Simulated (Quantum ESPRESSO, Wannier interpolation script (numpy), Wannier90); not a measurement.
# 2H MoBr2 monolayer: anisotropy of the anomalous Hall effect, part 2 of 2

Aim: see how the Hall vector of 2H MoBr2 monolayer follows the direction of the moments.

Quantum ESPRESSO and Wannier90; PBE with U = 1 eV on Mo, plane waves, spinors with spin–orbit coupling; Wannier interpolation.

So far. Step 3 (Relaxation): Over 3 geometries the lattice constant goes from 3.544 to 3.545 Å and the thickness between the outer atoms from 3.45 to 3.45 Å; the total force ends at 0.002 eV/Å. Step 4 (The state with spin–orbit coupling, Quantum ESPRESSO): The run ends ferromagnetic, in the typed pattern.

### 8. Sums over the zone

Level of this step: Wannier interpolation of PBE+U plane-wave DFT on spinors with spin-orbit coupling, PseudoDojo norm-conserving fully relativistic potentials; rigid bands, intrinsic parts; majority spin along the axis (Wannier interpolation script (numpy)).

The Berry curvature peaks sharply where spin–orbit coupling splits states near the Fermi energy, so the sum is repeated on finer meshes, and a temperature smooths the occupation step.

A script takes Wannier90's subspace and gauge as they are, with no iterations of its own, and reads the exact spin matrices. Pairs of states closer than 0.02 eV are damped in the spin and orbital sums (the key broadening serves the optics alone). Meshes are rounded to multiples of the Wannier mesh, and the results are averaged over the point group, which imposes its zeros and equalities. The cell holds 16.6 Å along the normal, vacuum included. Logs give S/cm of that cell; tables and results give the sheet's conductance, and components with a current or field along the normal have no meaning. The axis is that of the majority spin, which the programs print as a positive magnetization.

File berry.in:

```
seed = w
model = wannier90
reduce_mesh = true
fermi_energy = 1.47868
temperature = 100
threads = 4
electrons = 20
moments = 0.000 0.000 1.558  -0.000 0.000 0.038  0.000 -0.000 0.038
meshes = 55 55 1  115 115 1  170 170 1
outer_window = -16.15 20.34
frozen_window = -16.15 3.45
broadening = 0.1
plane = -0.5 -0.5 -0.0  1 0 0  0 1 0
plane_points = 61
node_window = 0.2
node_mesh = 14
filled_bands = 20
```

The run is started by

```
$ python berry.py berry.in
```

The log of the run:

```text
Wannier interpolation of Berry-phase quantities

 bands 94, functions 28, k-points 25 (5 5 1), neighbours 8
 states in the outer window: 82 to 92; frozen: 25 to 27
 subspace: Omega_I = 34.5049 A^2 [...]; least singular value of the projections 2.80e-01; [...]; share on the trial orbitals 0.9676
 total spread 43.6897 A^2
   n      centre (A)                     spread (A^2)
   1    0.0000    0.0000    8.2750     2.8853
   2   -0.0001    0.0001    8.2750     2.7590
   3    0.0000    0.0000    8.2750     1.3723
   4    0.0000    0.0000    8.2750     1.6209
   5    0.0000    0.0024    8.2750     1.3959
   6    0.0000   -0.0023    8.2750     1.5568
[...]
sums are averaged over 12 operations of the point group (6 with time reversal)
 Fermi level of the model for 20 electrons at 100 K: 1.4728 eV (-6 meV from the typed one)
 model ready after 2 s

 anomalous Hall conductivity at the Fermi level (S/cm)
   mesh            T = 0: yz          zx          xy    |  T: yz          zx          xy       seconds   points summed
   55   55    1          0.0         0.0      -145.6  |         0.0         0.0      -145.8       1.4      3025
  115  115    1          0.0         0.0      -145.0  |         0.0         0.0      -146.0       1.2      2500
  170  170    1          0.0         0.0      -147.0  |         0.0         0.0      -146.2       2.3      5250
 mesh 55 55 1: spin Hall z:xy x:yz y:zx      66.2      -4.7      -3.0; orbital     285.6    -173.8     246.7; Nernst   0.000   0.000   0.221
 mesh 115 115 1: spin Hall z:xy x:yz y:zx      66.3      -4.7      -3.0; orbital     285.6    -173.8     246.9; Nernst   0.000   0.000   0.222
 mesh 170 170 1: spin Hall z:xy x:yz y:zx      66.4      -4.7      -3.0; orbital     285.6    -173.8     246.9; Nernst   0.000   0.000   0.217
 largest part removed by the averaging on the shifted mesh 55 55 1 (noise of model and mesh): ahc 0, shc 0, ohc 0

 at the Fermi level, T = 100 K: states below 20.000, density of states 1.520 /eV a cell
 anomalous Nernst conductivity yz zx xy (A/(m K)):     0.000     0.000     0.217
 plasma energies xx yy zz (eV):    1.041    1.041    0.000
 spin moment of the model (muB):    0.000    0.000    1.996
 orbital moment about the atoms (muB):   0.0000   0.0000  -0.1120
 spin Hall conductivity ((hbar/e) S/cm); rows current, columns field
   x         0.0        0.0        0.0
             0.0        0.0       -4.7
             0.0        3.0        0.0
   y         0.0        0.0        4.7
             0.0        0.0        0.0
            -3.0        0.0        0.0
   z         0.0       66.4        0.0
           -66.4        0.0        0.0
             0.0        0.0        0.0
 orbital (atom-centred) Hall conductivity ((hbar/e) S/cm); rows current, columns field
   x         0.0        0.0        0.0
             0.0        0.0     -173.8
             0.0     -246.9        0.0
   y         0.0        0.0      173.8
             0.0        0.0        0.0
           246.9        0.0        0.0
   z         0.0      285.6        0.0
          -285.6        0.0        0.0
             0.0        0.0        0.0
[...]
curvature map on 61 x 61 points: largest |Omega| x y z (A^2)        0.0        0.0       33.9

 touching points of neighbouring bands within 0.2 eV: 0 found (0 s; the search isn't exhaustive)
    k (fractional)              lower band  E-EF (eV)  Chern number

 hybrid Wannier centres of the lowest 20 bands of the model
   normal  place   least direct gap (eV)   Chern number
   b3      0.0          0.361                  0

 done after 9 s
```

Wall time 9.9 s (4 threads of Arm Neoverse V1, shared host); peak memory 0.19 GiB; 25 s of CPU time.

The model follows the run's bands within 1.5 eV of the Fermi energy to 20 meV r.m.s. and 95 meV at worst, inside the 50 and 400 meV that were set as limits.

On the meshes from coarse to fine the Hall conductance at 100 K reads -0.623, -0.624 and -0.624 e²/h. The last step changes it by under 1 %, so at the Fermi energy the sum has settled for this model.

On the meshes from coarse to fine the spin Hall component z:xy at 100 K reads 0.283, 0.283 and 0.284 (hbar/e) e²/h. The last step changes it by under 1 %, so at the Fermi energy the sum has settled for this model.

The flow of the hybrid Wannier centres of the lowest 20 bands gives Chern number 0; the Fermi energy cuts bands, so no quantised response follows.

T = 100 K, mesh [170, 170, 1]. The anomalous Hall conductivity, xy by shift of the Fermi energy, zero at the neutral filling:

| shift of the Fermi energy (eV) | anomalous Hall conductivity, xy (e²/h) |
| --- | --- |
| -1.50 | 0 |
| -1.40 | 0 |
| -1.30 | 0 |
| -1.20 | -0.001 |
| -1.10 | -0.019 |
| -1.00 | -0.025 |
| -0.90 | -0.054 |
| -0.80 | -0.032 |
| -0.65 | -1.15 |
| -0.55 | -1.39 |
| -0.45 | -1.02 |
| -0.35 | -0.65 |
| -0.25 | -0.181 |
| -0.15 | -0.113 |
| -0.05 | -0.35 |
| 0.00 | -0.625 |
| 0.05 | -0.76 |
| 0.15 | -0.773 |
| 0.25 | -0.468 |
| 0.35 | -0.338 |
| 0.45 | -0.304 |
| 0.55 | -0.334 |
| 0.65 | -0.451 |
| 0.80 | -1.16 |
| 0.90 | -2.05 |
| 1.00 | -0.421 |
| 1.10 | 0.927 |
| 1.20 | 0.615 |
| 1.30 | 0.146 |
| 1.40 | 0.081 |
| 1.50 | 0.053 |

T = 100 K, mesh [170, 170, 1]. Table of spin Hall conductivity, z:xy by shift of the Fermi energy, zero at the neutral filling:

| shift of the Fermi energy (eV) | spin Hall conductivity, z:xy ((hbar/e) e²/h) |
| --- | --- |
| -1.50 | 0.008 |
| -1.40 | 0.008 |
| -1.35 | 0.008 |
| -1.25 | 0.008 |
| -1.20 | 0.007 |
| -1.10 | -0.001 |
| -1.00 | -0.034 |
| -0.95 | -0.053 |
| -0.85 | -0.048 |
| -0.75 | -0.045 |
| -0.70 | 0.073 |
| -0.60 | 0.764 |
| -0.55 | 0.555 |
| -0.45 | 0.376 |
| -0.35 | 0.179 |
| -0.30 | -0.018 |
| -0.20 | -0.077 |
| -0.10 | -0.024 |
| -0.05 | 0.142 |
| 0.00 | 0.284 |
| 0.05 | 0.349 |
| 0.10 | 0.387 |
| 0.20 | 0.274 |
| 0.30 | 0.181 |
| 0.35 | 0.156 |
| 0.45 | 0.133 |
| 0.55 | 0.135 |
| 0.60 | 0.134 |
| 0.70 | 0.229 |
| 0.75 | 0.353 |
| 0.85 | 1.11 |
| 0.95 | 1.20 |
| 1.00 | 0.375 |
| 1.10 | -0.231 |
| 1.20 | -0.094 |
| 1.25 | 0.003 |
| 1.35 | 0.042 |
| 1.40 | 0.031 |
| 1.50 | 0.015 |

### 9. SCF on spinors, Quantum ESPRESSO

The moments are set along another axis, and the chain is run anew.

Starting order: parallel moments, majority spin along (1.00, 0.00, 0.00).

File scf.in:

```
&control
  calculation = 'scf', prefix = 'w', outdir = './tmp', pseudo_dir = './pseudo'
/
&system
  ibrav = 0, nat = 3, ntyp = 2
  ecutwfc = 68
  occupations = 'smearing', smearing = 'gauss', degauss = 0.009996
  nbnd = 39
  noncolin = .true., lspinorb = .true.
  starting_magnetization(1) = 0.214, angle1(1) = 90.0000, angle2(1) = 0.0000
/
&electrons
  conv_thr = 1e-09, mixing_beta = 0.4, mixing_mode = 'TF', electron_maxstep = 100
/
CELL_PARAMETERS angstrom
 3.54451542 0.00000000 0.00000000
 -1.77225771 3.06964040 0.00000000
 0.00000000 0.00000000 16.55000000
ATOMIC_SPECIES
 Mo 1.0 Mo.upf
 Br 1.0 Br.upf
ATOMIC_POSITIONS crystal
 Mo 0.00000000 0.00000000 0.50000000
 Br 0.33333333 0.66666667 0.60430917
 Br 0.33333333 0.66666667 0.39569083
K_POINTS automatic
 7 7 1 0 0 0
HUBBARD ortho-atomic
 U Mo-4d 1.0
```

The run is started by

```
$ OMP_NUM_THREADS=1 mpirun -n 4 pw.x -nk 4 -in scf.in > scf.out
```

The log of the run:

```text
[excerpt: banner, timings and solver notes left out]
[banner, memory and clock lines left out]
     bravais-lattice index     =            0
     lattice parameter (alat)  =       6.6982  a.u.
     unit-cell volume          =    1215.1754 (a.u.)^3
     number of atoms/cell      =            3
     number of atomic types    =            2
     number of electrons       =        28.00
[...]
Note: The following floating-point exceptions are signalling: IEEE_UNDERFLOW_FLAG
Note: The following floating-point exceptions are signalling: IEEE_UNDERFLOW_FLAG
Note: The following floating-point exceptions are signalling: IEEE_UNDERFLOW_FLAG
Note: The following floating-point exceptions are signalling: IEEE_UNDERFLOW_FLAG
Note: The following floating-point exceptions are signalling: IEEE_UNDERFLOW_FLAG
Note: The following floating-point exceptions are signalling: IEEE_UNDERFLOW_FLAG
[key lines of the parts left out:]
total magnetization       =     1.99     0.00    -0.00 Bohr mag/cell
!    total energy              =    -203.39863989 Ry
the Fermi energy is     1.4896 ev
convergence has been achieved in  23 iterations
```

Run time: 3.9 min. Hardware: 4 MPI ranks.

This step gave:

- Fermi energy: 1.490 eV
- magnetization: 1.99, 0, 0 μB
- absolute magnetization: 2.03 μB

The run ends ferromagnetic, in the typed pattern.

### 10. Wannier90

Wannier90 is run for this member, with no localisation steps.

File w.win:

```
num_wann = 28
num_bands = 94
exclude_bands = 1-8
dis_win_max = 20.32
dis_froz_max = 3.45
dis_num_iter = 40
dis_conv_tol = 1e-7
dis_mix_ratio = 0.8
num_iter = 0
conv_tol = 1e-6
conv_window = 4
num_print_cycles = 50
guiding_centres = true
spinors = true
spn_formatted = true
write_u_matrices = true
begin projections
f=0.000000,0.000000,0.500000:s;d
f=0.333333,0.666667,0.604309:s;p
f=0.333333,0.666667,0.395691:s;p
end projections
begin unit_cell_cart
ang
 3.54451542 0.00000000 0.00000000
 -1.77225771 3.06964040 0.00000000
 0.00000000 0.00000000 16.55000000
end unit_cell_cart
begin atoms_frac
Mo 0.00000000 0.00000000 0.50000000
Br 0.33333333 0.66666667 0.60430917
Br 0.33333333 0.66666667 0.39569083
end atoms_frac
mp_grid = 5 5 1
begin kpoints
 0.0000000000 0.0000000000 0.0000000000
 0.0000000000 0.2000000000 0.0000000000
 0.0000000000 0.4000000000 0.0000000000
 ... (the rest of the uniform mesh)
end kpoints
```

The run is started by

```
$ OMP_NUM_THREADS=1 mpirun -n 4 wannier90.x w > wannier90.out
```

The log of the run:

```text
[excerpt: banners, tables of k-points and intermediate centres left out]
                                    SYSTEM
                                    ------
                              Lattice Vectors (Ang)
                    a_1     3.544515   0.000000   0.000000
                    a_2    -1.772258   3.069640   0.000000
                    a_3     0.000000   0.000000  16.550000
                   Unit Cell Volume:     180.07042  (Ang^3)
                        Reciprocal-Space Vectors (Ang^-1)
                    b_1     1.772650   1.023440  -0.000000
[...]
 All done: wannier90 exiting
```

Wannier90's subspace iteration was stopped at its cap, which is common practice; the check of the interpolation is the first test of the model.

Numbers from this step:

* gauge-invariant spread: 34.49 Å²
* diagonal spread: 0.05105 Å²
* off-diagonal spread: 9.155 Å²
* total spread: 43.70 Å²

Interpolated by postw90 (geninterp) along a path through the zone, the model misses the run's bands near the Fermi energy by 15 meV r.m.s. (62 meV at most).

### 11. Sums over the zone

The same sums are made on Wannier90's model.

File berry.in:

```
seed = w
model = wannier90
reduce_mesh = true
fermi_energy = 1.48956
temperature = 100
threads = 4
electrons = 20
moments = 1.556 -0.000 0.000  0.038 -0.000 0.000  0.038 -0.000 -0.000
meshes = 55 55 1  115 115 1  170 170 1
outer_window = -16.15 20.32
frozen_window = -16.15 3.45
broadening = 0.1
plane = -0.5 -0.5 -0.0  1 0 0  0 1 0
plane_points = 61
node_window = 0.2
node_mesh = 14
filled_bands = 20
```

The run is started by

```
$ python berry.py berry.in
```

The log of the run:

```text
Wannier interpolation of Berry-phase quantities

 bands 94, functions 28, k-points 25 (5 5 1), neighbours 8
 states in the outer window: 81 to 92; frozen: 25 to 27
 subspace: Omega_I = 34.4894 A^2 [...]; least singular value of the projections 2.80e-01; [...]; share on the trial orbitals 0.9675
 total spread 43.6953 A^2
   n      centre (A)                     spread (A^2)
   1   -0.0001    0.0305    8.2750     2.8263
   2   -0.0001    0.0305    8.2750     2.8263
   3    0.0000   -0.0002    8.2750     1.4963
   4    0.0000   -0.0002    8.2750     1.4963
   5    0.0000   -0.0001    8.2750     1.4822
   6    0.0000   -0.0001    8.2750     1.4822
[...]
sums are averaged over 4 operations of the point group (2 with time reversal)
 Fermi level of the model for 20 electrons at 100 K: 1.4819 eV (-8 meV from the typed one)
 model ready after 2 s

 anomalous Hall conductivity at the Fermi level (S/cm)
   mesh            T = 0: yz          zx          xy    |  T: yz          zx          xy       seconds   points summed
   55   55    1         -1.5         0.0         0.0  |        -1.5         0.0         0.0       1.5      3025
  115  115    1         -1.5         0.0         0.0  |        -1.5         0.0         0.0       1.8      3600
  170  170    1         -1.5         0.0         0.0  |        -1.5         0.0         0.0       3.6      7675
 mesh 55 55 1: spin Hall z:xy x:yz y:zx      14.6      -3.3      -3.5; orbital     549.5    -173.3     537.0; Nernst   0.003   0.000   0.000
 mesh 115 115 1: spin Hall z:xy x:yz y:zx      14.7      -3.3      -3.5; orbital     551.0    -173.3     537.6; Nernst   0.003   0.000   0.000
 mesh 170 170 1: spin Hall z:xy x:yz y:zx      14.7      -3.3      -3.5; orbital     550.0    -173.3     537.7; Nernst   0.003   0.000   0.000
 largest part removed by the averaging on the shifted mesh 55 55 1 (noise of model and mesh): ahc 0, shc 0, ohc 1

 at the Fermi level, T = 100 K: states below 20.000, density of states 2.175 /eV a cell
 anomalous Nernst conductivity yz zx xy (A/(m K)):     0.003     0.000     0.000
 plasma energies xx yy zz (eV):    0.991    0.997    0.000
 spin moment of the model (muB):    1.993    0.000    0.000
 orbital moment about the atoms (muB):  -0.1257   0.0000   0.0000
 spin Hall conductivity ((hbar/e) S/cm); rows current, columns field
   x         0.0        0.0        0.0
             0.0        0.0       -3.3
             0.0        1.4        0.0
   y         0.0        0.0        4.8
             0.0        0.0        0.0
            -3.5        0.0        0.0
   z         0.0       14.7        0.0
           -18.7        0.0        0.0
             0.0        0.0        0.0
 orbital (atom-centred) Hall conductivity ((hbar/e) S/cm); rows current, columns field
   x         0.0        0.0        0.0
             0.0        0.0     -173.3
             0.0     -547.1        0.0
   y         0.0        0.0      174.6
             0.0        0.0        0.0
           537.7        0.0        0.0
   z         0.0      550.0        0.0
          -553.3        0.0        0.0
             0.0        0.0        0.0
 Berry curvature dipole D_ab:   0.0000   0.0000   0.0081   0.0000   0.0000   0.0000   0.0000   0.0000   0.0000

[...]
curvature map on 61 x 61 points: largest |Omega| x y z (A^2)        0.5        0.2       42.2

 touching points of neighbouring bands within 0.2 eV: 1 found (0 s; the search isn't exhaustive)
    k (fractional)              lower band  E-EF (eV)  Chern number
  -0.0138   0.0069   0.0000       21       0.007 line or unresolved

 hybrid Wannier centres of the lowest 20 bands of the model
   normal  place   least direct gap (eV)   Chern number
   b3      0.0          0.426                  0

 done after 12 s
```

It took 13 s on 4 threads; peak memory 0.19 GiB.

The model follows the run's bands within 1.5 eV of the Fermi energy to 15 meV r.m.s. and 62 meV at worst, inside the 50 and 400 meV that were set as limits.

The flow of the hybrid Wannier centres of the lowest 20 bands gives Chern number 0; the Fermi energy cuts bands, so no quantised response follows.

The magnetic point group allows no Hall current in the plane, so the Hall and Nernst sums vanish at every filling.

### 12. Side by side

| run | Hall conductance, xy (e²/h) | miss along the path near the Fermi energy, r.m.s. (eV) |
| --- | --- | --- |
| spin along (0.00, 0.00, 1.00) | -0.624 | 0.0195 |
| spin along (1.00, 0.00, 0.00) | 0 | 0.0147 |

| run | least direct gap of the model (eV) | Chern number |
| --- | --- | --- |
| spin along (0.00, 0.00, 1.00) | 0.361 | 0 |
| spin along (1.00, 0.00, 0.00) | 0.426 | 0 |

### 13. What came out

```
Hall conductance, xy, spin along (0.00, 0.00, 1.00) : -0.624 e²/h
Hall conductance, xy, spin along (1.00, 0.00, 0.00) : 0 e²/h
```

In words: The sheet's Hall conductance is -0.624 e²/h with the spin along the normal and 0 e²/h with it in the plane, where the symmetry of this direction forbids it at every filling. The Chern number of the lowest bands stays 0 over the series. The free energy is lowest for spin along (0.00, 0.00, 1.00), by 1.6 meV a cell; on these meshes that difference is a rough guide at best. Only the intrinsic part is computed; wherever there are carriers, scattering adds side-jump and skew parts of either sign. The typed magnetic state was kept; it was not shown to be the lowest, and a real sample may order otherwise.

[Logs and program files are shortened in this print: banners, set-up blocks, solver, clock and traceback lines can be left out without a mark of their own.]

[Logs are printed without paths, hosts, clocks, repeated set-up lines and the standing remarks that a program may print on its own settings, such as how far it seeks lower states.]

[Hosts, paths, dates, database ids (printed as entryN), source tags and the programs' standing remarks are cut or masked in the printed files.]

[Where a cell is said to come from a database of computed structures, the database is the Materials Project.]

[Lattice constants of own cells that a recipe calls measured were typed without a cited source.]

[This study's Quantum ESPRESSO runs used version 7.5.]
